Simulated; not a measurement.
## BP (model cell, started as NiAs type): the cell at rest: bringing the structure to rest

DFT PBE, scalar-relativistic, plane waves, PAW; PAW set soft_1.

The structure was built from a prototype and need not be the compound's stable phase.

The structure is hexagonal, space group P6_3/mmc (No. 194). The conventional cell has a = 3.087 Å, b = 3.087 Å, c = 4.938 Å, α = 90.00°, β = 90.00°, γ = 120.00°. Nearest to B lie 6 P at 2.17 Å. Nearest to P lie 6 B at 2.17 Å. Farther neighbours are not listed.

Step by step:

```
step  energy less that of the first step (eV)  largest force component (eV/Å)  pressure (GPa)  volume (Å³)
   1                                   0.0000                          0.0000            2.52        40.74
   2                                  -0.0144                          0.0000            1.04        41.09
   3                                  -0.0119                          0.0000            0.15        41.28
   4                                  -0.0185                          0.0000            0.04        41.32
   5                                  -0.0185                          0.0000            0.01        41.33
  6*                                  -0.0188                          0.0000            0.02        41.33
   7                                  -0.0188                          0.0000            0.00        41.34
  8*                                  -0.0188                          0.0000            0.00        41.34
```

Relaxation steps marked * repeat the geometry before them on a plane-wave basis chosen anew for their cell, so energy and pressure can jump there. Relaxation step 3 was tried and not accepted.

Forces are held to the 24 operations that the run works with; a distortion that breaks them can't arise in this run.

```
conventional cell, symmetrised  before  after  change
                         a (Å)   3.087  3.066  -0.7 %
                         b (Å)   3.087  3.066  -0.7 %
                         c (Å)   4.938  5.079  +2.8 %
              volume (Å³/atom)   10.19  10.33  +1.5 %
```

The relaxed structure:

```xyz
4
Lattice="3.0658 0.0000 0.0000 -1.5329 2.6551 0.0000 0.0000 0.0000 5.0785" Properties=species:S:1:pos:R:3 pbc="T T T"
B     0.0000    0.0000    0.0000
B     0.0000    0.0000    2.5393
P     0.0000    1.7700    1.2696
P     1.5329    0.8850    3.8089
```

Numbers from this step:

* pressure: -7.02e-4 GPa
* volume per atom: 10.33 Å³

ELF in the ac plane at fractional y = 0.000, with atoms of B within 0.2 Å of it. It is the smooth field of the valence electrons, not physical close to the nuclei.

Ten even steps from '_' (0.01) to '@' (0.69):
```
____==%%@@%%++==--==++%%@@%%==__
..--##@@@@%%##++++++##%%@@@@##--
++**%%@@@@@@%%######%%@@@@@@%%**
****##%%%%@@@@%%%%%%@@@@%%%%##**
====++**##@@@@@@@@@@@@@@##**++==
::::--++##%%@@@@@@@@@@%%##++--::
::::--++##%%@@@@@@@@@@%%##++--::
====++**##@@@@@@@@@@@@@@##**++==
****##%%%%@@@@%%%%%%@@@@%%%%##**
++**%%@@@@@@%%######%%@@@@@@%%**
..--##@@@@%%##++++++##%%@@@@##--
____==%%@@%%++==--==++%%@@%%==__
____--%%@@%%++--::--++%%@@%%--__
____==%%@@%%++==--==++%%@@%%==__
..--##@@@@%%##++++++##%%@@@@##--
++**%%@@@@@@%%######%%@@@@@@%%**
****##%%%%@@@@%%%%%%@@@@%%%%##**
====++**##@@@@@@@@@@@@@@##**++==
::::--++##%%@@@@@@@@@@%%##++--::
::::--++##%%@@@@@@@@@@%%##++--::
====++**##@@@@@@@@@@@@@@##**++==
****##%%%%@@@@%%%%%%@@@@%%%%##**
++**%%@@@@@@%%######%%@@@@@@%%**
..--##@@@@%%##++++++##%%@@@@##--
____==%%@@%%++==--==++%%@@%%==__
____--%%@@%%++--::--++%%@@%%--__
```
Columns run along a (3.1 Å), rows up along c (5.1 Å). Atoms in or near the plane, at fractional coordinates: B at (0.00, 0.00), B at (0.00, 0.50).

Electrostatic potential energy in the ac plane at fractional y = 0.000, with atoms of B within 0.2 Å of it. With pseudopotentials it is smooth inside the atoms' cores, unlike the true potential.

Values in eV, 23 rows by 16 columns, each cell a mean:
```
-32 -32 -27 -10   4   9  11  12  12  12  11   9   4 -10 -27 -32
-27 -24 -15  -1   7   9  10  10  10  10  10   9   7  -1 -15 -24
 -8  -6   1   6   8   9   8   8   7   8   8   9   8   6   1  -6
  6   6   8   9   9   8   6   4   3   4   6   8   9   9   8   6
 10  10  11  10   9   7   4   1  -1   1   4   7   9  10  11  10
 11  11  11  11   9   7   3   0  -2   0   3   7   9  11  11  11
  9  10  10  10   9   7   4   2   0   2   5   7   9  10  10  10
  3   4   6   8   9   9   7   5   5   5   7   8   9   8   6   4
-17 -14  -5   4   8   9   9   9   9   9   9   9   8   4  -5 -14
-31 -29 -21  -5   6   9  11  11  11  11  11   9   6  -5 -21 -29
-31 -32 -29 -13   3   9  11  12  12  12  11   9   3 -13 -29 -32
-31 -32 -30 -13   3   9  11  12  12  12  11   9   3 -13 -30 -32
-31 -30 -22  -6   5   9  11  11  11  11  11   9   5  -6 -22 -30
-19 -16  -7   3   8   9  10   9   9   9  10   9   8   3  -7 -16
  0   2   5   8   9   9   7   6   5   6   7   9   9   8   5   2
  9   9  10  10   9   7   5   2   1   2   5   7   9  10  10   9
 11  11  11  11   9   7   3   0  -2   0   3   7   9  11  11  11
 10  11  11  10   9   7   4   0  -1   0   4   7   9  10  11  11
  6   7   8   9   9   8   6   4   3   4   6   8   9   9   8   7
 -6  -4   2   6   8   9   8   7   7   7   8   9   8   6   2  -4
-25 -22 -13   0   7   9  10  10  10  10  10   9   7   0 -13 -22
-32 -31 -26  -9   5   9  11  12  12  12  11   9   5  -9 -26 -31
-30 -32 -31 -14   3   9  11  12  12  12  11   9   3 -14 -31 -32
```
Columns run along a (3.1 Å; values clipped at the 3rd and 97th percentile), rows up along c (5.1 Å). Atoms in or near the plane, at fractional coordinates: B at (0.00, 0.00), B at (0.00, 0.50).

Valence density in the ac plane at fractional y = 0.000, with atoms of B within 0.2 Å of it. It is the smooth field of the valence electrons, not physical close to the nuclei.

Ten even steps from '0' (0.22 e/Å³) to '9' (0.65 e/Å³):
```
4799631000136997
8898532111235898
7776543222345677
4444444444444444
2223344555443322
0112345555543211
0112345555543211
2223344555443322
4444444444444444
7776543222345677
8898532111235898
4799631000136997
2599631000136995
4799631000136997
8898532111235898
7776543222345677
4444444444444444
2223344555443322
0112345555543211
0112345555543211
2223344555443322
4444444444444444
7776543222345677
8898532111235898
4799631000136997
2599631000136995
```
Columns run along a (3.1 Å), rows up along c (5.1 Å). Atoms in or near the plane, at fractional coordinates: B at (0.00, 0.00), B at (0.00, 0.50).

**Question.** Which input gives these results?

The system, level and task follow from the heading and the kind of results. Meshes, cutoffs and thresholds can't be read from the results; these are the ones that the run used.

The input, input.yaml:

```yaml
crystal:
  lattice:
    - [3.08652, 0.0, 0.0]
    - [-1.54326, 2.67301, 0.0]
    - [0.0, 0.0, 4.93843]
  atoms:
    - { symbol: B, position: [0.0, 0.0, 0.0] }
    - { symbol: B, position: [0.0, 0.0, 0.5] }
    - { symbol: P, position: [0.333333, 0.666667, 0.25] }
    - { symbol: P, position: [0.666667, 0.333333, 0.75] }
kpoints:
  mp_grid: { grid: [15, 15, 8] }
hamiltonian:
  xc: pbe
  pseudopotentials: { kind: paw, paw: { folder: soft_1 } }
scf:
  occupations: { method: gaussian, width: 0.1 }
output:
  forces: true
  stress: true
  eigenvalues: true
  write_density: true
  write_potential: true
  elf: true
  volumetric_format: npy
relax:
  adjacent_minimum: "off"
  f_tol: 0.005
  max_steps: 80
  cell: { stress_tol: 0.05 }
```

Started as:

```console
dft run input.yaml --threads 4 --pin off --max-ram 10240MiB --backend cpu --events-out ev --progress --plain --runs-dir out
```

Wall times in the study that this comes from, which may hold more runs than are used here (PBE, BP, 4 atoms, cutoff 420 eV), all on 4 threads of Arm Neoverse V1, shared host:

| run | k-mesh | runs | wall time |
| --- | --- | --- | --- |
| SCF | 6×6×4 | 1 | 0.29 s |
| cell relaxation | 15×15×8 | 2 | 3.1 to 9.2 s each |

[Logs are printed without paths, hosts, clocks, repeated set-up lines and the standing remarks that a program may print on its own settings, such as how far it seeks lower states.]

[Hosts, paths, dates, database ids (printed as entryN), source tags and the programs' standing remarks are cut or masked in the printed files.]
